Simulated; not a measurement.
# Pb on W(110), ontop start, 2x2 cell: work function, bands and core levels, part 4 of 4

What would XPS and UPS show for Pb on W(110), ontop start, 2x2 cell?

DFT, PBE, plane-wave PAW, scalar-relativistic; PAW set soft_1 (the session's first sound run).

So far, work function, upper face (eV): step 2 (the clean face, PBE) 4.85; step 3 (relaxing the atoms, PBE) 4.30; step 4 (bands by layer, PBE) 4.30; step 5 (with spin–orbit coupling, PBE spin-orbit) 4.39.

## Step 9: Shifts from the Z+1 runs

An atom with a screened core hole acts like the next element, so the difference of two such total energies is the shift between the two sites; positive is more bound. Shifts count from the last listed atom of each element.

```csv
atom,region,replaced by,shell meant,free energy (eV),shift (eV)
W2,layer 1,Re,4f,-178556.554,-0.34
W3,layer 1,Re,4f,-178556.547,-0.34
W10,layer 3,Re,4f,-178556.210,+0.00
```

The stand-in's nearest image is 5.5 Å away. The method gives no absolute levels and the same shift for every shell of an atom.

## Step 10: Spin texture

This step: DFT, PBE, plane-wave PAW, with spin-orbit coupling; PAW set soft_1.

System of this step: PbW16. The cell holds 17 atoms: 1 Pb and 16 W. Its edges and angles: a = 6.340 Å, b = 5.491 Å, c = 24.375 Å, α = 90.0°, β = 90.0°, γ = 54.7°. It derives from W. How the cell was made: adsorbate; added: Pb; site: ontop; coverage 0.25 monolayer; cell: 2x2; on one face. Regions: ad, 1 atom (1 Pb); L1, 4 atoms (4 W); L2, 4 atoms (4 W); L3, 4 atoms (4 W); rest, 4 atoms (4 W). Vacuum lies along c.

With spinors each state has a spin direction, which spin-resolved photoemission measures; a small grid round the zone centre shows its winding.

input.yaml reads:

```yaml
crystal:
  lattice:
    - [6.34, 0.0, 0.0]
    - [3.17, 4.4830569927, 0.0]
    - [0.0, 0.0, 24.3745854891]
  atoms:
    - { symbol: Pb, position: [0.2461673329, 0.0, 0.6807370307] }
    - { symbol: W, position: [-0.0102299751, 0.0, 0.5819188264] }
    - { symbol: W, position: [0.5076082703, 0.0, 0.5820993101] }
    - { symbol: W, position: [0.000385329, 0.4969410761, 0.5836892091] }
    - { symbol: W, position: [0.4973264051, 0.5030589239, 0.5836892091] }
    - { symbol: W, position: [0.7494548335, 0.49992669, 0.4925652448] }
    - { symbol: W, position: [0.2493815236, 0.50007331, 0.4925652448] }
    - { symbol: W, position: [0.7492661427, 0.0, 0.4919452471] }
    - { symbol: W, position: [0.2495765591, 0.0, 0.4925129201] }
    - { symbol: W, position: [0.0, 0.0, 0.399659248] }
    - { symbol: W, position: [0.5, 0.0, 0.399659248] }
    - { symbol: W, position: [0.0, 0.5, 0.399659248] }
    - { symbol: W, position: [0.5, 0.5, 0.399659248] }
    - { symbol: W, position: [0.75, 0.5, 0.30769754] }
    - { symbol: W, position: [0.25, 0.5, 0.30769754] }
    - { symbol: W, position: [0.75, 0.0, 0.30769754] }
    - { symbol: W, position: [0.25, 0.0, 0.30769754] }
kpoints:
  mp_grid: { grid: [8, 8, 1] }
  band_path:
    path:
      - [-0.2522606, -0.3045055, 0.0]
      - [-0.1891954, -0.2729729, 0.0]
      - [-0.1261303, -0.2414403, 0.0]
      - [-0.0630651, -0.2099077, 0.0]
      - [0.0, -0.1783752, 0.0]
      - [0.0630651, -0.1468426, 0.0]
      # [... 73 more points ...]
      - [0.1891954, 0.2729729, 0.0]
      - [0.2522606, 0.3045055, 0.0]
    npoints: 1
scf:
  occupations: { method: fermi_dirac, width: 0.05 }
  n_extra_bands: 38
hamiltonian:
  xc: pbe
  pseudopotentials: { kind: paw_fr, paw: { folder: soft_1 } }
output:
  forces: true
  write_potential: true
  volumetric_format: []
  fatbands: true
efield:
  axis: 3
  dipole_correction: true
magnetization:
  noncollinear: true
  spin_orbit: true
```

On the command line:

```console
dft run input.yaml --threads 8 --pin off --max-ram 40960MiB --backend cuda --events-out ev --progress --plain --runs-dir out
```

Numbers of over 12 decimals in the logs are rounded to 6 here.

Log:

```text
[...]
Crystal: 17 atoms, lattice volume = 692.789 Å³
Basis set: ecut = 420 eV, 13537 PW (Γ), exchange–correlation on 90×80×360 points (8 copies of the dense FFT grid, shifted against one another)
Bands: 276, of which v1, the nominal top of the filled ones, is band 238 counted from 1 (237 counted from 0)
Symmetry: 2 space group operations + 2 with time reversal
[...]
k-points: 21 of 64 (time reversal used)
Projection manifold: j_resolved (fully-relativistic pseudo-atomic orbitals)
[...]
SCF iter   1: F=—  HF=-178513.998676 eV  |F-HF|=—  |Δ(HF+E_count)|=         —  Δρ=4.15e-2  dr2=5.72e1  dr2_m=0.00e0 (ungated)  ethr=3.10e-3  |M|=0.00e0 ∫|m|=0.00e0 μB  |m|>n=0.0e0 m-floor=0.0e0 τ_xc=0.0e0  β_m=1.00  p=0.000 e·Å  D=6.94e-8 V/Å  ΔV_dip=-0.00 eV  dr2_dipole=6.72e-2  V_vac-E_F(+/−)=6.94/6.94 eV  ⟨swp⟩=9.5  Hψ=32513  notcnv=0  defer=24
[...]
SCF iter   3: F=—  HF=-178507.058589 eV  |F-HF|=—  |Δ(HF+E_count)|=    1.32e0  Δρ=7.43e-3  dr2=1.25e0  dr2_m=0.00e0 (ungated)  ethr=2.92e-3  |M|=0.00e0 ∫|m|=0.00e0 μB  |m|>n=0.0e0 m-floor=0.0e0 τ_xc=0.0e0  β_m=0.71  p=0.130 e·Å  D=3.40e-2 V/Å  ΔV_dip=-0.83 eV  dr2_dipole=8.52e-3  V_vac-E_F(+/−)=4.51/5.34 eV  ⟨swp⟩=3.1  Hψ=12032  notcnv=0  defer=198
[...]
SCF 1 converged in 12 iterations: F = -178506.784892 eV  dr2 = 7.39e-9
[...]
SCF converged after 12 iterations
[...]
```

Elapsed: 32 s, on 1 × NVIDIA GB200 with 8 threads of Arm Neoverse V2, shared host; peak memory 16 GiB; 3.5 min of CPU time.

Numbers from this step:

- free energy: -178506.7849 eV
- energy at zero smearing: -178506.7346 eV
- smearing term TS: 0.1006 eV
- Fermi energy: 5.949 eV

Band 242 along the map's middle row and column:

```csv
kx (1/Å),ky (1/Å),E (eV),<σx>,<σy>,<σz>
0.00,-0.25,0.77,0.48,0.00,0.01
0.00,0.25,0.77,-0.48,0.00,-0.01
```

Over the map, band 242 has a mean tangential spin of +0.34, a mean radial spin of +0.00 and a mean |σz| of 0.01. Bands are counted by energy, so a crossing mixes characters, and in degenerate pairs only the sum is defined.

## Step 11: Summary of results

```
work function                                                                : 4.30 eV (other face 4.91 eV)
change from the clean face                                                   : -0.54 eV
W 5d centre of the filled part above −10 eV, from the plotted curve, layer 1 : -2.46 eV
W 5d centre of the filled part above −10 eV, from the plotted curve, layer 3 : -3.15 eV
W core shifts among the listed atoms, from the last listed one               : -0.34 to +0.00 eV
```

**Reading.** The Fermi level of Pb on W(110), ontop start, 2x2 cell lies 4.30 eV (other face 4.91 eV) below the vacuum, a change of -0.54 eV from the clean face. Only the strongest levels a point were stored, too few to count surface states. The group slid 1.5 Å sideways from its starting site. After relaxation Pb1 stands 2.39 Å above the top layer, bonded to 4 W atoms at 2.91 to 3.25 Å. The bare lower face differs from the lower face of the clean 1×1 slab by 0.01 eV, a measure of the error from mesh and slab. Core shifts by the Z+1 route: W -0.34 to +0.00 eV. Among the sites run, the most bound W 4f level is that of W10 (layer 3), bonded to 14 W; the least bound, 0.34 eV shallower, that of W2 (layer 1), bonded to 10 W and 1 Pb. At 21.2 eV the valence spectrum has its highest listed peaks within 10.8 eV at 1.8 eV (W 5d), 2.7 eV (W 5d) and 4.3 eV (W 5d). At 1486.7 eV the valence spectrum has its highest listed peaks within 13 eV at 1.8 eV (W 5d), 2.7 eV (W 5d) and 4.4 eV (W 5d). The shell named is the one with most of the intensity, cross sections included, not always the one with most states there. With spin-orbit coupling on, the work function moves from 4.30 to 4.39 eV. Semilocal functionals put filled localised shells such as Pb 5d too near the top of the filled states. The slab's own atoms span 6.7 Å, so bulk bands appear as a few quantum-well levels, and states of the two faces can mix.

[Logs are printed without paths, hosts, clocks, repeated set-up lines and the standing remarks that a program may print on its own settings, such as how far it seeks lower states.]

[Hosts, paths, dates, database ids (printed as entryN), source tags and the programs' standing remarks are cut or masked in the printed files.]

[Maps of the electrostatic potential energy from the program leave out the sawtooth potential of an applied field or a dipole correction, so their vacuum need not be flat; work functions include it.]
